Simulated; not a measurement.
# Sn wire along [110], 42 atoms a period, H-terminated: bands by functional and under strain

Aim: is the Sn wire along [110], 42 atoms a period, H-terminated a metal or a semiconductor?

Main program and level: unnamed code; DFT PBE, plane waves, PAW; relaxation of a wire's period; PAW set soft_1, in the first sound run; inputs show where later runs differ.

### Step 1. The starting structure

The cell holds 62 atoms: 42 Sn and 20 H. Cell: a = 27.108 Å, b = 28.467 Å, c = 4.702 Å, α = 90.0°, β = 90.0°, γ = 90.0°. Vacuum lies along a and b. The structure's axis is c.

### Step 2. The relaxed wire

Band widths follow the bond lengths, so the wire is relaxed first. The atoms and the third cell vector are free; the box across stays fixed as vacuum. A Fermi-Dirac smearing is set since the result may be a metal. The pressure printed is a third of the stress's trace over the whole box, vacuum included; only the stress along the axis is relaxed.

Contents of input.yaml:

```yaml
crystal:
  lattice:
    - [27.108, 0.0, 0.0]
    - [0.0, 28.467, 0.0]
    - [0.0, 0.0, 4.7022600949]
  atoms:
    - { symbol: Sn, position: [0.162695993, 0.582587531, 0.0] }
    - { symbol: H, position: [0.186752988, 0.715372829, 0.0] }
    - { symbol: Sn, position: [0.224024752, 0.665178955, 0.0] }
    - { symbol: Sn, position: [0.224024752, 0.499996108, 0.0] }
    - { symbol: Sn, position: [0.408011029, 0.582587531, 0.0] }
    - { symbol: Sn, position: [0.408011029, 0.747770378, 0.0] }
    - { symbol: H, position: [0.432068024, 0.880555675, 0.0] }
    - { symbol: Sn, position: [0.469339788, 0.665178955, 0.0] }
    - { symbol: Sn, position: [0.469339788, 0.499996108, 0.0] }
    - { symbol: Sn, position: [0.469339788, 0.830361801, 0.0] }
    - { symbol: Sn, position: [0.653326065, 0.582587531, 0.0] }
    - { symbol: Sn, position: [0.653326065, 0.747770378, 0.0] }
    - { symbol: H, position: [0.690597829, 0.797964252, 0.0] }
    - { symbol: Sn, position: [0.714654824, 0.665178955, 0.0] }
    - { symbol: Sn, position: [0.714654824, 0.499996108, 0.0] }
    - { symbol: H, position: [0.874584106, 0.417404685, 0.196131437] }
    - { symbol: H, position: [0.874584106, 0.582587531, 0.196131437] }
    - { symbol: H, position: [0.125424229, 0.417404685, 0.303868563] }
    - { symbol: H, position: [0.125424229, 0.582587531, 0.303868563] }
    - { symbol: Sn, position: [0.285353511, 0.334813261, 0.5] }
    - { symbol: Sn, position: [0.285353511, 0.665178955, 0.5] }
    - { symbol: Sn, position: [0.285353511, 0.499996108, 0.5] }
    - { symbol: H, position: [0.309410506, 0.202027964, 0.5] }
    - { symbol: H, position: [0.309410506, 0.797964252, 0.5] }
    - { symbol: Sn, position: [0.34668227, 0.252221838, 0.5] }
    - { symbol: Sn, position: [0.34668227, 0.417404685, 0.5] }
    - { symbol: Sn, position: [0.34668227, 0.582587531, 0.5] }
    - { symbol: Sn, position: [0.34668227, 0.747770378, 0.5] }
    - { symbol: Sn, position: [0.530668547, 0.334813261, 0.5] }
    - { symbol: Sn, position: [0.530668547, 0.169630415, 0.5] }
    - { symbol: Sn, position: [0.530668547, 0.665178955, 0.5] }
    - { symbol: Sn, position: [0.530668547, 0.499996108, 0.5] }
    - { symbol: Sn, position: [0.530668547, 0.830361801, 0.5] }
    - { symbol: H, position: [0.567940311, 0.119436541, 0.5] }
    - { symbol: H, position: [0.567940311, 0.880555675, 0.5] }
    - { symbol: Sn, position: [0.591997306, 0.252221838, 0.5] }
    - { symbol: Sn, position: [0.591997306, 0.417404685, 0.5] }
    - { symbol: Sn, position: [0.591997306, 0.582587531, 0.5] }
    - { symbol: Sn, position: [0.591997306, 0.747770378, 0.5] }
    - { symbol: Sn, position: [0.775983583, 0.334813261, 0.5] }
    - { symbol: Sn, position: [0.775983583, 0.665178955, 0.5] }
    - { symbol: Sn, position: [0.775983583, 0.499996108, 0.5] }
    - { symbol: H, position: [0.813255347, 0.284619387, 0.5] }
    - { symbol: H, position: [0.813255347, 0.715372829, 0.5] }
    - { symbol: Sn, position: [0.837312342, 0.417404685, 0.5] }
    - { symbol: Sn, position: [0.837312342, 0.582587531, 0.5] }
    - { symbol: H, position: [0.125424229, 0.417404685, 0.696131437] }
    - { symbol: H, position: [0.125424229, 0.582587531, 0.696131437] }
    - { symbol: H, position: [0.874584106, 0.417404685, 0.803868563] }
    - { symbol: H, position: [0.874584106, 0.582587531, 0.803868563] }
    - { symbol: Sn, position: [0.162695993, 0.417404685, 0.0] }
    - { symbol: H, position: [0.186752988, 0.284619387, 0.0] }
    - { symbol: Sn, position: [0.224024752, 0.334813261, 0.0] }
    - { symbol: Sn, position: [0.408011029, 0.252221838, 0.0] }
    - { symbol: Sn, position: [0.408011029, 0.417404685, 0.0] }
    - { symbol: H, position: [0.432068024, 0.119436541, 0.0] }
    - { symbol: Sn, position: [0.469339788, 0.334813261, 0.0] }
    - { symbol: Sn, position: [0.469339788, 0.169630415, 0.0] }
    - { symbol: Sn, position: [0.653326065, 0.252221838, 0.0] }
    - { symbol: Sn, position: [0.653326065, 0.417404685, 0.0] }
    - { symbol: H, position: [0.690597829, 0.202027964, 0.0] }
    - { symbol: Sn, position: [0.714654824, 0.334813261, 0.0] }
kpoints:
  mp_grid: { grid: [1, 1, 18] }
scf:
  occupations: { method: fermi_dirac, width: 0.05 }
hamiltonian:
  xc: pbe
  pseudopotentials: { kind: paw, paw: { folder: soft_1 } }
relax:
  cell: { fix: [a, b, alpha, beta, gamma] }
  max_steps: 45
  f_tol: 0.03
```

Launch:

```bash
$ dft run input.yaml --threads 16 --pin off --max-ram 61440MiB --backend cuda --events-out ev --progress --plain --runs-dir out --max-vram 78GiB
```

Numbers of over 12 decimals in the logs are rounded to 6 here.

What it wrote:

```text
Engine: dft, aarch64-unknown-linux-gnu
Pseudopotentials: kind: paw
Pseudopotential: Sn, paw, valence charge 14, recommended cutoff 420 eV (normal), soft_1/Sn.paw
Pseudopotential: H, paw, valence charge 1, recommended cutoff 420 eV (normal), soft_1/H.paw
Functional definition: PBE
  parameter kappa = 0.804
  parameter beta = 0.066725
  exchange = pbe_x(kappa = kappa, mu = beta*pi^2/3)
  correlation = pbe_c(beta = beta)
[...]
Crystal: 62 atoms, lattice volume = 3628.656 Å³
Basis set: ecut = 420 eV, 70759 PW (Γ), exchange–correlation on 384×384×64 points (8 copies of the dense FFT grid, shifted against one another)
Bands: 366, of which v1, the nominal top of the filled ones, is band 304 counted from 1 (303 counted from 0)
Symmetry: 8 space group operations
Space group: Pmma (ITA 51), of the structure as read, at distance tolerance 1.5e-4 Å
k-points: 10 of 18
Non-local potential: Sn, projectors of the file, l = 0: 2, l = 1: 2, l = 2: 2, l = 3: 1
Non-local potential: H, projectors of the file, l = 0: 2, l = 1: 1
PAW form: soft (Blöchl's): semilocal exchange-correlation on the pseudo side does not see the compensation charge
PAW one-centre angular grid: Sn, 590 points (default); XC on 64 Gauss nodes
PAW one-centre angular grid: H, 110 points (default); XC on 64 Gauss nodes
Initial density: superposition of atomic densities (neutral atoms: chi_scale 0, normalization atom)
Initial wavefunctions: pseudopotential atomic-orbital guess
[...]
Functional: x = pbe(κ = 0.804, μ = 0.219515), c = pbe(β = 0.066725)
SCF iter   1: F=—  HF=-253334.416862 eV  |F-HF|=—  |Δ(HF+E_count)|=         —  Δρ=2.46e-2  dr2=2.45e1  ethr=3.10e-3  ⟨swp⟩=6.6  Hψ=15087  notcnv=0  defer=186
preconditioner: auto → LDOS  [metal: Δε(μ)=0.074 eV  Ē_g=18.706 eV  σ=0.050 eV  W_gap=0.34  n_scr=532 (ndim 8)  ℏωp=15.2 eV  f_vac=0.496  D(μ)=1.28/eV (n_scr^D=4)  β→1.0]
SCF iter   2: F=—  HF=-253335.666583 eV  |F-HF|=—  |Δ(HF+E_count)|=    1.25e0  Δρ=1.68e-2  dr2=4.40e1  ethr=3.10e-3  ⟨swp⟩=3.6  Hψ=6229  notcnv=0  defer=491
preconditioner: auto → Resta (q_TF=auto, 2.026 Å⁻¹)  ε∞=2.4  [insulator: Δε(μ)=0.284 eV  Ē_g=7.065 eV  σ=0.050 eV  W_gap=0.89  n_scr=532 (ndim 8)  ℏωp=8.5 eV  f_vac=0.526  D(μ)=0.44/eV (n_scr^D=0)  ε∞_Penn≈2.4  vacuum switching on, ρ_ref=3.6e-3 e/Å³  β→0.5]
SCF iter   3: F=—  HF=-253329.061724 eV  |F-HF|=—  |Δ(HF+E_count)|=    6.60e0  Δρ=5.40e-3  dr2=6.52e0  ethr=3.10e-3  ⟨swp⟩=3.0  Hψ=5325  notcnv=0  defer=413
[...]
SCF iter  14: F=-253328.416954 eV  HF=-253328.416954 eV  |F-HF|=9.66e-9  |Δ(HF+E_count)|=  7.28e-10  Δρ=3.76e-7  dr2=1.46e-8  ethr=1.64e-11  ⟨swp⟩=3.0  Hψ=10919  notcnv=0
SCF 1 converged in 14 iterations: F = -253328.416954 eV  dr2 = 1.46e-8
  greatest PAW one-centre occupation: 0.991 electrons in one spin orbital (limit 2), on the Sn atom at site 50 (counted from 0), in its partial waves of l = 2
relax step   1: F+E_penalty+E_count = -253328.41695384 eV  Δ(F+E_penalty+E_count) = +0.000e0 eV  max|allowed force component| = 1.781e-1 eV/Å  Δτ_max = 0.0000 Å  P = -0.227 GPa  Ω = 3628.656 Å³  fix = [a, b, alpha, beta, gamma]  reactions: a -0.278, b -0.327 GPa  (14 SCF iters, dr2 threshold 1.00e-7 eV, accepted)
[...]
Crystal: 62 atoms, lattice volume = 3654.169 Å³
Basis set: ecut = 420 eV, 71211 PW (Γ), exchange–correlation on 384×384×64 points (8 copies of the dense FFT grid, shifted against one another)
[...]
iter 1 solved again at ethr=2.39e-4 eV; its pass at ethr=3.10e-3 eV (dr2=1.45e0 eV) is discarded
[...]
SCF iter   9: F=-253327.813210 eV  HF=-253327.813210 eV  |F-HF|=8.71e-8  |Δ(HF+E_count)|=   2.36e-6  Δρ=6.37e-6  dr2=1.49e-6  ethr=3.26e-10  ⟨swp⟩=4.0  Hψ=14711  notcnv=0
SCF 2 converged in 9 iterations: F = -253327.813210 eV  dr2 = 1.49e-6
  greatest PAW one-centre occupation: 0.991 electrons in one spin orbital (limit 2), on the Sn atom at site 31 (counted from 0), in its partial waves of l = 2
relax step   2: F+E_penalty+E_count = -253327.81321007 eV  Δ(F+E_penalty+E_count) = +6.037e-1 eV  max|allowed force component| = 1.129e0 eV/Å  Δτ_max = 0.1948 Å  P = +0.291 GPa  Ω = 3654.169 Å³  energy of the carried Pulay correction = -1.777e-3 eV  fix = [a, b, alpha, beta, gamma]  (9 SCF iters, dr2 threshold 1.98e-6 eV, rejected (line search))
[...]
relax step   3: F+E_penalty+E_count = -253328.53831473 eV  Δ(F+E_penalty+E_count) = -1.214e-1 eV  max|allowed force component| = 5.804e-2 eV/Å  Δτ_max = 0.0785 Å  P = -0.059 GPa  Ω = 3647.041 Å³  energy of the carried Pulay correction = -1.282e-3 eV  fix = [a, b, alpha, beta, gamma]  reactions: a -0.072, b -0.088 GPa  (17 SCF iters, accepted)
[...]
relax step   4: F+E_penalty+E_count = -253328.54215541 eV  Δ(F+E_penalty+E_count) = -3.841e-3 eV  max|allowed force component| = 2.272e-2 eV/Å  Δτ_max = 0.0202 Å  P = -0.023 GPa  Ω = 3647.222 Å³  energy of the carried Pulay correction = -1.294e-3 eV  fix = [a, b, alpha, beta, gamma]  reactions: a -0.025, b -0.033 GPa  (9 SCF iters, dr2 threshold 2.11e-7 eV, accepted)
[...]
relax step   5: F+E_penalty+E_count = -253328.54349427 eV  Δ(F+E_penalty+E_count) = -1.339e-3 eV  max|allowed force component| = 2.272e-2 eV/Å  Δτ_max = 0.0000 Å  P = -0.023 GPa  Ω = 3647.222 Å³  fix = [a, b, alpha, beta, gamma]  reactions: a -0.025, b -0.033 GPa  stress off target by 1.04e-2 GPa on what of the cell is left free  SCF on the basis re-selected at this cell (its energy is not comparable with the rows above)  (8 SCF iters)
[...]
- { symbol: Sn, position: [0.408471, 0.747297, 0] }
    - { symbol: H, position: [0.433105, 0.878224, 0] }
    - { symbol: Sn, position: [0.469486, 0.664983, 0] }
    - { symbol: Sn, position: [0.469470, 0.499996108, 0] }
    - { symbol: Sn, position: [0.470517, 0.828390, 0] }
    - { symbol: Sn, position: [0.652962, 0.582542, 0] }
    - { symbol: Sn, position: [0.651370, 0.745556, 0] }
    - { symbol: H, position: [0.688614, 0.795588, 0] }
    - { symbol: Sn, position: [0.714062, 0.664775, 0] }
    - { symbol: Sn, position: [0.714162, 0.499996108, 0] }
    - { symbol: H, position: [0.872977, 0.417631, 0.206127] }
    - { symbol: H, position: [0.872977, 0.582361, 0.206127] }
    - { symbol: H, position: [0.127031, 0.417631, 0.293873] }
    - { symbol: H, position: [0.127031, 0.582361, 0.293873] }
    - { symbol: Sn, position: [0.285946, 0.335217, 0.500000] }
    - { symbol: Sn, position: [0.285946, 0.664775, 0.500000] }
    - { symbol: Sn, position: [0.285846, 0.499996108, 0.500000] }
    - { symbol: H, position: [0.311394, 0.204404, 0.500000] }
    - { symbol: H, position: [0.311394, 0.795588, 0.500000] }
    - { symbol: Sn, position: [0.348638, 0.254436, 0.500000] }
    - { symbol: Sn, position: [0.347046, 0.417450, 0.500000] }
    - { symbol: Sn, position: [0.347046, 0.582542, 0.500000] }
    - { symbol: Sn, position: [0.348638, 0.745556, 0.500000] }
    - { symbol: Sn, position: [0.530522, 0.335009, 0.500000] }
    - { symbol: Sn, position: [0.529491, 0.171602, 0.500000] }
    - { symbol: Sn, position: [0.530522, 0.664983, 0.500000] }
    - { symbol: Sn, position: [0.530539, 0.499996108, 0.500000] }
    - { symbol: Sn, position: [0.529491, 0.828390, 0.500000] }
    - { symbol: H, position: [0.566904, 0.121768, 0.500000] }
    - { symbol: H, position: [0.566904, 0.878224, 0.500000] }
    - { symbol: Sn, position: [0.591537, 0.252695, 0.500000] }
    - { symbol: Sn, position: [0.591947, 0.417495, 0.500000] }
    - { symbol: Sn, position: [0.591947, 0.582497, 0.500000] }
    - { symbol: Sn, position: [0.591537, 0.747297, 0.500000] }
    - { symbol: Sn, position: [0.773805, 0.336528, 0.500000] }
    - { symbol: Sn, position: [0.773805, 0.663465, 0.500000] }
    - { symbol: Sn, position: [0.774873, 0.499996108, 0.500000] }
    - { symbol: H, position: [0.810729, 0.286323, 0.500000] }
    - { symbol: H, position: [0.810729, 0.713669, 0.500000] }
    - { symbol: Sn, position: [0.834777, 0.417650, 0.500000] }
    - { symbol: Sn, position: [0.834777, 0.582342, 0.500000] }
    - { symbol: H, position: [0.127031, 0.417631, 0.706127] }
    - { symbol: H, position: [0.127031, 0.582361, 0.706127] }
    - { symbol: H, position: [0.872977, 0.417631, 0.793873] }
    - { symbol: H, position: [0.872977, 0.582361, 0.793873] }
    - { symbol: Sn, position: [0.165232, 0.417650, 0] }
    - { symbol: H, position: [0.189279, 0.286323, 0] }
    - { symbol: Sn, position: [0.226203, 0.336528, 0] }
    - { symbol: Sn, position: [0.408471, 0.252695, 0] }
    - { symbol: Sn, position: [0.408061, 0.417495, 0] }
    - { symbol: H, position: [0.433105, 0.121768, 0] }
    - { symbol: Sn, position: [0.469486, 0.335009, 0] }
    - { symbol: Sn, position: [0.470517, 0.171602, 0] }
    - { symbol: Sn, position: [0.651370, 0.254436, 0] }
    - { symbol: Sn, position: [0.652962, 0.417450, 0] }
    - { symbol: H, position: [0.688614, 0.204404, 0] }
    - { symbol: Sn, position: [0.714062, 0.335217, 0] }
```

Elapsed: 21 s, on 1 × NVIDIA GB200 with 16 threads of Arm Neoverse V2, shared host; peak memory 2 GiB; 2.2 min of CPU time.

Step by step:

| step | energy less that of the first step (eV) | largest force component (eV/Å) | pressure (GPa) | volume (Å³) |
| --- | --- | --- | --- | --- |
| 1 | 0.0000 | 0.1781 | -0.23 | 3628.66 |
| 2 | 0.6037 | 1.1290 | 0.29 | 3654.17 |
| 3 | -0.1214 | 0.0580 | -0.06 | 3647.04 |
| 4 | -0.1252 | 0.0227 | -0.02 | 3647.22 |
| 5 | -0.1265 | 0.0227 | -0.02 | 3647.22 |

Relaxation step 2 was tried and not accepted.

The run keeps the 8 symmetry operations that it works with, so distortions that break them were not tested.

| cell as run | before | after | change |
| --- | --- | --- | --- |
| c (Å) | 4.702 | 4.726 | +0.5 % |

The atoms that moved most (Å, along periodic axes as changes of fractional coordinates times the final cell, across vacuum about the mean position):

| atom | dx | dy | dz | length |
| --- | --- | --- | --- | --- |
| H61 | -0.054 | 0.068 | 0.000 | 0.086 |
| H13 | -0.054 | -0.068 | 0.000 | 0.086 |
| H23 | 0.054 | 0.068 | 0.000 | 0.086 |
| H24 | 0.054 | -0.068 | 0.000 | 0.086 |
| H43 | -0.068 | 0.049 | 0.000 | 0.084 |
| H52 | 0.068 | 0.049 | 0.000 | 0.084 |
| H44 | -0.068 | -0.049 | 0.000 | 0.084 |
| H2 | 0.068 | -0.049 | 0.000 | 0.084 |

Numbers from this step:

```
energy at zero smearing    : -253328.5421 eV
cell length along the wire : 4.726 Å
```

The cell's length comes to 4.726 Å with spin left out.

[end of part 1 of 3]

[Logs are printed without paths, hosts, clocks, repeated set-up lines and the standing remarks that a program may print on its own settings, such as how far it seeks lower states.]

[Hosts, paths, dates, database ids (printed as entryN), source tags and the programs' standing remarks are cut or masked in the printed files.]
